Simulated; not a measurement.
# Amorphous Ga2O3: valence band and core levels, part 2 of 7

Aim: make a small model of amorphous Ga2O3 and see how disorder spreads its core levels and valence spectrum.

DFT, PBE, plane-wave PAW, default files, scalar-relativistic.

So far: Set-up; Relaxing the atoms.

**3. Dynamics at 3000 K**

A short run with the thermostat set to 3000 K, starting from rest and too brief to equilibrate, lets the random network rearrange; the cutoff and mesh are cut down, since only a plausible structure is wanted. It starts from the last accepted geometry of the run before, which hadn't met its force target.

File input.yaml:

```yaml
crystal:
  lattice:
    - [7.7740536044, 0.0, 0.0]
    - [0.0, 7.7740536044, 0.0]
    - [0.0, 0.0, 7.7740536044]
  atoms:
    - { symbol: Ga, position: [0.64340063, 0.8227067, 0.78200734] }
    - { symbol: Ga, position: [0.29729998, 0.23565415, 0.77172995] }
    - { symbol: Ga, position: [0.04090106, 0.78165617, 0.88480584] }
    - { symbol: Ga, position: [0.53991009, 0.26801835, 0.26014691] }
    - { symbol: Ga, position: [0.28870395, 0.52120029, 0.45471528] }
    - { symbol: Ga, position: [0.60634635, 0.91774232, 0.22109894] }
    - { symbol: Ga, position: [0.35147378, 0.59897374, 0.04304485] }
    - { symbol: Ga, position: [0.83041709, 0.6254661, 0.47950724] }
    - { symbol: Ga, position: [0.56545121, 0.37990168, 0.70396453] }
    - { symbol: Ga, position: [0.88255231, 0.15510981, 0.94099158] }
    - { symbol: Ga, position: [0.17811171, 0.90501396, 0.62434841] }
    - { symbol: Ga, position: [0.73995026, 0.52958562, 1.01571438] }
    - { symbol: Ga, position: [0.92454058, 0.19962173, 0.56895993] }
    - { symbol: Ga, position: [0.08505846, -0.10011637, 0.27415144] }
    - { symbol: Ga, position: [1.04786285, 0.3174115, 0.22895559] }
    - { symbol: Ga, position: [0.33277594, 1.00910341, -0.01082974] }
    - { symbol: O, position: [0.17430495, 0.25958761, 0.46405893] }
    - { symbol: O, position: [0.21259051, 0.80291741, 0.07353873] }
    - { symbol: O, position: [0.51673955, 0.4197253, 0.45366615] }
    - { symbol: O, position: [0.71646715, 0.58591222, 0.77954068] }
    - { symbol: O, position: [0.83873733, 0.92089859, 0.88076779] }
    - { symbol: O, position: [0.58492818, 0.79299067, 0.43682423] }
    - { symbol: O, position: [0.91836452, 0.38136153, 0.02910271] }
    - { symbol: O, position: [0.72670955, 0.12383192, 0.19444463] }
    - { symbol: O, position: [0.76701606, 0.69531152, 0.19199726] }
    - { symbol: O, position: [0.73447011, 0.20895894, 0.73018071] }
    - { symbol: O, position: [0.51997558, 0.81775858, -0.00103125] }
    - { symbol: O, position: [1.05736691, 0.19513642, 0.7727859] }
    - { symbol: O, position: [0.23403672, 0.47221118, 0.21616033] }
    - { symbol: O, position: [0.53200804, 0.43476945, 0.07857342] }
    - { symbol: O, position: [-0.02989174, 0.9730441, 0.48373168] }
    - { symbol: O, position: [0.2980629, 0.12657348, 0.53208264] }
    - { symbol: O, position: [0.34030625, 0.60875075, 0.79486421] }
    - { symbol: O, position: [0.52703316, 0.89642474, 0.58418416] }
    - { symbol: O, position: [0.21602359, 0.50094149, 0.70094822] }
    - { symbol: O, position: [0.06463578, 0.09669679, 0.12616906] }
    - { symbol: O, position: [0.95027245, 0.72383229, 0.14741486] }
    - { symbol: O, position: [0.21844768, 0.75709537, 0.43400961] }
    - { symbol: O, position: [0.89060796, 0.3815806, 0.40935079] }
    - { symbol: O, position: [0.40061159, 0.06907992, 0.21762623] }
kpoints:
  mp_grid: { grid: [1, 1, 1] }
scf:
  occupations: { method: fermi_dirac, width: 0.1 }
  n_extra_bands: 26
hamiltonian:
  xc: pbe
  pseudopotentials: { kind: paw }
output:
  forces: true
basis:
  ecutwfc: 320
md:
  timestep: 1.5
  n_steps: 150
  ensemble: nvt_langevin
  temperature: 3000
  seed: 2
```

Command:

```
$ dft run input.yaml --threads 8 --pin off --max-ram 40960MiB --backend cuda --events-out ev --progress --plain --runs-dir out
```

Numbers of over 12 decimals in the logs are rounded to 6 here.

The program printed:

```text
Warning: md: disabling space-group detection — thermal motion breaks the input geometry's symmetry, so no spatial operation reduces the k-mesh or symmetrises the density; time reversal is kept, so that k and −k are solved as one point where they differ and the mesh holds both, and exact exchange and, on two spinor components, a DFT+U term hold to it where the run has them: on two components no moment then forms, and  [...]
[...]
Crystal: 40 atoms, lattice volume = 469.832 Å³
Basis set: ecut = 320 eV, 6043 PW (Γ), exchange–correlation on 96×96×96 points (8 copies of the dense FFT grid, shifted against one another)
Bands: 202, of which v1, the nominal top of the filled ones, is band 176 counted from 1 (175 counted from 0)
Symmetry: 1 space group operations
k-points: 1
[...]
SCF iter   1: F=—  HF=-74129.648959 eV  |F-HF|=—  |Δ(HF+E_count)|=         —  Δρ=1.48e-2  dr2=5.16e-1  ethr=1.77e-3  ⟨swp⟩=5.0  Hψ=665  notcnv=0  defer=4
[...]
SCF iter   2: F=—  HF=-74129.571340 eV  |F-HF|=—  |Δ(HF+E_count)|=   7.76e-2  Δρ=6.10e-3  dr2=7.53e-2  ethr=1.47e-4  ⟨swp⟩=2.0  Hψ=424  notcnv=0  defer=11
[...]
SCF iter  12: F=-74129.585048 eV  HF=-74129.585048 eV  |F-HF|=1.47e-9  |Δ(HF+E_count)|=   1.31e-8  Δρ=1.22e-6  dr2=8.42e-9  ethr=1.14e-11  ⟨swp⟩=4.0  Hψ=609  notcnv=0
SCF 1 converged in 12 iterations: F = -74129.585048 eV  dr2 = 8.42e-9
[...]
md step     0: t =     0.00 fs  T =     0.0 K  F+E_penalty+E_count = -74129.58504802 eV  E_kin = 0.000000 eV  (12 SCF iters)
[...]
SCF 2 converged in 8 iterations: F = -74129.583500 eV  dr2 = 4.74e-9
md step     1: t =     1.50 fs  T =   103.2 K  F+E_penalty+E_count = -74129.58350025 eV  E_kin = 0.533471 eV  (8 SCF iters)
[...]
SCF 3 converged in 8 iterations: F = -74129.567486 eV  dr2 = 2.01e-8
md step     2: t =     3.00 fs  T =   195.7 K  F+E_penalty+E_count = -74129.56748571 eV  E_kin = 1.011737 eV  (8 SCF iters)
[... from here on, the SCF cycles and remarks between the steps are left out ...]
md step     4: t =     6.00 fs  T =   316.5 K  F+E_penalty+E_count = -74129.46886417 eV  E_kin = 1.636240 eV  (9 SCF iters)
md step     6: t =     9.00 fs  T =   507.7 K  F+E_penalty+E_count = -74129.27765882 eV  E_kin = 2.624998 eV  (8 SCF iters)
md step     8: t =    12.00 fs  T =   641.3 K  F+E_penalty+E_count = -74128.96980807 eV  E_kin = 3.315852 eV  (8 SCF iters)
md step    10: t =    15.00 fs  T =   756.1 K  F+E_penalty+E_count = -74128.56732262 eV  E_kin = 3.909570 eV  (10 SCF iters)
md step    12: t =    18.00 fs  T =   718.1 K  F+E_penalty+E_count = -74128.11390369 eV  E_kin = 3.712620 eV  (8 SCF iters)
md step    14: t =    21.00 fs  T =   740.5 K  F+E_penalty+E_count = -74127.72922755 eV  E_kin = 3.828924 eV  (8 SCF iters)
md step    16: t =    24.00 fs  T =   759.5 K  F+E_penalty+E_count = -74127.36312078 eV  E_kin = 3.926909 eV  (8 SCF iters)
md step    18: t =    27.00 fs  T =   825.3 K  F+E_penalty+E_count = -74127.00579851 eV  E_kin = 4.267165 eV  (8 SCF iters)
md step    20: t =    30.00 fs  T =   888.1 K  F+E_penalty+E_count = -74126.73229885 eV  E_kin = 4.591716 eV  (10 SCF iters)
md step    22: t =    33.00 fs  T =   976.6 K  F+E_penalty+E_count = -74126.51214298 eV  E_kin = 5.049511 eV  (8 SCF iters)
md step    24: t =    36.00 fs  T =  1062.2 K  F+E_penalty+E_count = -74126.19851013 eV  E_kin = 5.492156 eV  (8 SCF iters)
md step    26: t =    39.00 fs  T =  1116.5 K  F+E_penalty+E_count = -74125.80901095 eV  E_kin = 5.772973 eV  (8 SCF iters)
md step    28: t =    42.00 fs  T =  1209.5 K  F+E_penalty+E_count = -74125.31781164 eV  E_kin = 6.253464 eV  (8 SCF iters)
md step    30: t =    45.00 fs  T =  1276.5 K  F+E_penalty+E_count = -74124.88790051 eV  E_kin = 6.600159 eV  (10 SCF iters)
md step    32: t =    48.00 fs  T =  1301.6 K  F+E_penalty+E_count = -74124.48078026 eV  E_kin = 6.730046 eV  (8 SCF iters)
md step    33: t =    49.50 fs  T =  1316.5 K  F+E_penalty+E_count = -74124.24332951 eV  E_kin = 6.807078 eV  (8 SCF iters)
md step    34: t =    51.00 fs  T =  1313.9 K  F+E_penalty+E_count = -74123.94798063 eV  E_kin = 6.793430 eV  (8 SCF iters)
md step    35: t =    52.50 fs  T =  1307.3 K  F+E_penalty+E_count = -74123.64827673 eV  E_kin = 6.759229 eV  (9 SCF iters)
md step    36: t =    54.00 fs  T =  1185.7 K  F+E_penalty+E_count = -74123.37574029 eV  E_kin = 6.130467 eV  (8 SCF iters)
md step    37: t =    55.50 fs  T =  1229.9 K  F+E_penalty+E_count = -74123.15688366 eV  E_kin = 6.359062 eV  (8 SCF iters)
md step    38: t =    57.00 fs  T =  1290.7 K  F+E_penalty+E_count = -74122.99033000 eV  E_kin = 6.673623 eV  (8 SCF iters)
md step    39: t =    58.50 fs  T =  1365.9 K  F+E_penalty+E_count = -74122.88226222 eV  E_kin = 7.062158 eV  (8 SCF iters)
md step    40: t =    60.00 fs  T =  1326.3 K  F+E_penalty+E_count = -74122.83966784 eV  E_kin = 6.857753 eV  (11 SCF iters)
md step    41: t =    61.50 fs  T =  1369.4 K  F+E_penalty+E_count = -74122.79895141 eV  E_kin = 7.080288 eV  (8 SCF iters)
md step    42: t =    63.00 fs  T =  1410.0 K  F+E_penalty+E_count = -74122.65904413 eV  E_kin = 7.290509 eV  (9 SCF iters)
md step    43: t =    64.50 fs  T =  1347.1 K  F+E_penalty+E_count = -74122.44407207 eV  E_kin = 6.964837 eV  (8 SCF iters)
md step    44: t =    66.00 fs  T =  1316.9 K  F+E_penalty+E_count = -74122.23453007 eV  E_kin = 6.808821 eV  (9 SCF iters)
md step    45: t =    67.50 fs  T =  1302.3 K  F+E_penalty+E_count = -74122.06794676 eV  E_kin = 6.733500 eV  (8 SCF iters)
md step    46: t =    69.00 fs  T =  1302.7 K  F+E_penalty+E_count = -74121.96047333 eV  E_kin = 6.735556 eV  (8 SCF iters)
md step    47: t =    70.50 fs  T =  1272.7 K  F+E_penalty+E_count = -74121.93669299 eV  E_kin = 6.580482 eV  (8 SCF iters)
md step    48: t =    72.00 fs  T =  1341.0 K  F+E_penalty+E_count = -74121.96437410 eV  E_kin = 6.933652 eV  (9 SCF iters)
md step    49: t =    73.50 fs  T =  1410.6 K  F+E_penalty+E_count = -74121.96003323 eV  E_kin = 7.293517 eV  (9 SCF iters)
md step    50: t =    75.00 fs  T =  1433.3 K  F+E_penalty+E_count = -74121.90568382 eV  E_kin = 7.410915 eV  (10 SCF iters)
md step    51: t =    76.50 fs  T =  1485.3 K  F+E_penalty+E_count = -74121.79157136 eV  E_kin = 7.679660 eV  (8 SCF iters)
[...]
SCF iter   1: F=—  HF=-74121.640442 eV  |F-HF|=—  |Δ(HF+E_count)|=         —  Δρ=1.38e-3  dr2=3.62e-3  ethr=6.20e-6  ⟨swp⟩=5.0  Hψ=562  notcnv=0  defer=10
[...]
SCF iter   2: F=—  HF=-74121.640388 eV  |F-HF|=—  |Δ(HF+E_count)|=   5.38e-5  Δρ=1.04e-3  dr2=5.24e-3  ethr=1.03e-6  ⟨swp⟩=2.0  Hψ=411  notcnv=0  defer=10
[...]
SCF iter   5: F=—  HF=-74121.640600 eV  |F-HF|=—  |Δ(HF+E_count)|=   1.50e-4  Δρ=4.85e-5  dr2=8.29e-6  ethr=1.58e-8  ⟨swp⟩=2.0  Hψ=362  notcnv=0  defer=10
[...]
SCF iter   7: F=—  HF=-74121.640600 eV  |F-HF|=—  |Δ(HF+E_count)|=   2.69e-7  Δρ=1.22e-5  dr2=5.49e-7  ethr=5.65e-10  ⟨swp⟩=2.0  Hψ=264  notcnv=0  defer=10
[...]
SCF iter   9: F=-74121.640600 eV  HF=-74121.640600 eV  |F-HF|=3.78e-9  |Δ(HF+E_count)|=   1.42e-8  Δρ=1.82e-6  dr2=9.43e-9  ethr=1.14e-11  ⟨swp⟩=4.0  Hψ=573  notcnv=0
SCF 53 converged in 9 iterations: F = -74121.640600 eV  dr2 = 9.43e-9
md step    52: t =    78.00 fs  T =  1450.5 K  F+E_penalty+E_count = -74121.64060032 eV  E_kin = 7.499460 eV  (9 SCF iters)
[...]
```

Run time: 33 s. Hardware: 1 × NVIDIA GB200 with 8 threads of Arm Neoverse V2, shared host; peak memory 1 GiB.

Rows from the run:

| time (fs) | T (K) | potential (meV/atom) |
| --- | --- | --- |
| 0.0 | 0 | 0.0 |
| 15.0 | 756 | 25.4 |
| 30.0 | 888 | 71.3 |
| 45.0 | 1277 | 117.4 |
| 60.0 | 1326 | 168.6 |
| 75.0 | 1433 | 192.0 |
| 90.0 | 1801 | 189.8 |
| 105.0 | 2139 | 238.5 |
| 120.0 | 1944 | 318.4 |
| 135.0 | 2345 | 261.9 |
| 150.0 | 2951 | 207.4 |
| 165.0 | 3229 | 183.9 |
| 180.0 | 2488 | 219.7 |
| 195.0 | 2912 | 183.7 |
| 210.0 | 3240 | 170.5 |
| 225.0 | 2809 | 181.4 |

Mean square displacement at the end: Ga 0.36 Å², O 1.3 Å².

Positions (Å) and forces (eV/Å) at 225.0 fs:

```xyz
40
Lattice="7.774 0.000 0.000 0.000 7.774 0.000 0.000 0.000 7.774" Properties=species:S:1:pos:R:3:forces:R:3 pbc="T T T"
Ga    4.674    6.986    5.514    1.499   -6.279   -0.163
Ga    2.066    1.693    5.598    0.460    1.876   -0.168
Ga   -0.225    5.580    7.585    0.664   -1.824   -4.638
Ga    4.466    2.319    1.692    0.913    1.118   -0.050
Ga    1.837    4.256    4.021    2.974   -0.094   -0.960
Ga    4.680    6.640    1.141    0.038    1.826    0.927
Ga    2.826    4.784    0.517   -2.988   -3.931    3.657
Ga    5.755    4.793    3.040   -0.510    0.239    1.280
Ga    4.647    2.573    5.129   -3.456    0.482   -2.766
Ga    6.779    1.457    7.340    0.424   -0.156    0.480
Ga    1.003    6.978    4.847   -2.148   -0.918    0.085
Ga    5.275    4.088    7.033   -0.575    2.018    0.532
Ga    7.187    1.863    4.281   -1.974   -2.666   -0.106
Ga    0.752   -0.637    2.008    0.409   -0.073    0.410
Ga    8.100    2.808    1.864    1.589    2.231   -2.271
Ga    2.426    8.447    0.166   -1.006    0.015   -1.069
O     0.711    2.959    4.427    1.763   -0.528    1.601
O     2.443    6.498    0.927   -1.796    2.392    2.426
O     4.058    3.119    3.311    1.810   -0.622    0.487
O     6.148    3.470    5.460    0.376   -0.502   -0.077
O     6.146    5.945    6.100   -1.237   -0.935    1.464
O     4.981    6.535    3.387    0.500   -0.589   -1.057
O     7.828    3.693   -0.017   -0.861   -0.265    0.051
O     5.963    1.313    1.184    1.402   -0.529   -0.921
O     4.998    4.618    1.352   -1.739    1.514   -2.472
O     4.467    0.832    5.466   -1.970    3.023    0.117
O     3.567    5.459   -0.850    4.236    1.180   -3.185
O     6.961    0.552    5.726    0.539    2.999    0.732
O     1.849    3.814    2.118    1.592    0.580   -1.895
O     4.145    2.536   -0.282    0.683    2.075    0.633
O    -0.065    7.958    3.419   -3.109    1.052    0.054
O     1.861    0.611    4.132    3.200    0.482    1.163
O     0.902    6.697    6.652    1.105   -0.204   -0.342
O     3.783    5.715    3.896    0.411    1.216    1.540
O     2.988    3.517    5.527   -1.588   -1.107   -0.683
O     0.831    1.298    1.113    0.781   -3.256   -1.941
O     7.045    6.273    1.277   -1.799    1.503    2.691
O     0.790    5.652    3.449    0.292    1.193    1.730
O     6.630    3.287    2.677   -0.535   -1.498    1.895
O     3.566    0.803    1.531   -0.369   -3.038    0.808
```

From the last frames. The pair distribution g(r) by r; read off at these points:

```csv
r (Å),O–O,O–Ga,Ga–Ga
0.03,0,0,0
0.24,0,0,0
0.37,0,0,0
0.58,0,0,0
0.78,0,0,0
0.99,0,0,0
1.12,0,0,0
1.33,0,0,0
1.53,0.305,0,0
1.73,0,2.85,0
1.87,0,2.56,0
2.07,0.222,2.45,0
2.28,0.230,0.689,0
2.41,0.695,1.10,0
2.62,1.77,0.783,0.313
2.69,1.82,0.793,0.595
2.82,1.62,0.359,2.09
3.03,2.08,0.683,2.69
3.16,1.34,0.805,1.07
3.23,1.60,0.617,1.49
3.37,1.16,0.836,1.04
3.57,1.12,0.828,1.85
3.71,0.798,0.807,1.37
3.91,0.702,1.08,0.702
4.12,0.521,1.63,0.951
4.32,1.06,1.44,0.863
4.46,0.793,1.14,0.460
4.66,0.725,1.05,0.742
4.86,1.02,0.832,0.635
4.93,1.25,0.905,0.905
5.07,1.23,1.15,1.27
5.20,1.11,1.26,1.09
5.41,1.03,0.973,0.826
```

Beyond half the shortest lattice vector, 3.9 Å, g(r) counts periodic images.

This step gave:

| Item | Value |
| --- | --- |
| free energy | -74122.3289 eV |
| energy at zero smearing | -74122.2499 eV |
| smearing term TS | 0.1580 eV |
| Fermi energy | 8.008 eV |
| gap by band count | 0.3752 eV |
| symmetry operations | 1 |

[end of part 2 of 7]

[Logs are printed without paths, hosts, clocks, repeated set-up lines and the standing remarks that a program may print on its own settings, such as how far it seeks lower states.]

[Hosts, paths, dates, database ids (printed as entryN), source tags and the programs' standing remarks are cut or masked in the printed files.]

[Maps of the electrostatic potential energy from the program leave out the sawtooth potential of an applied field or a dipole correction, so their vacuum need not be flat; work functions include it.]
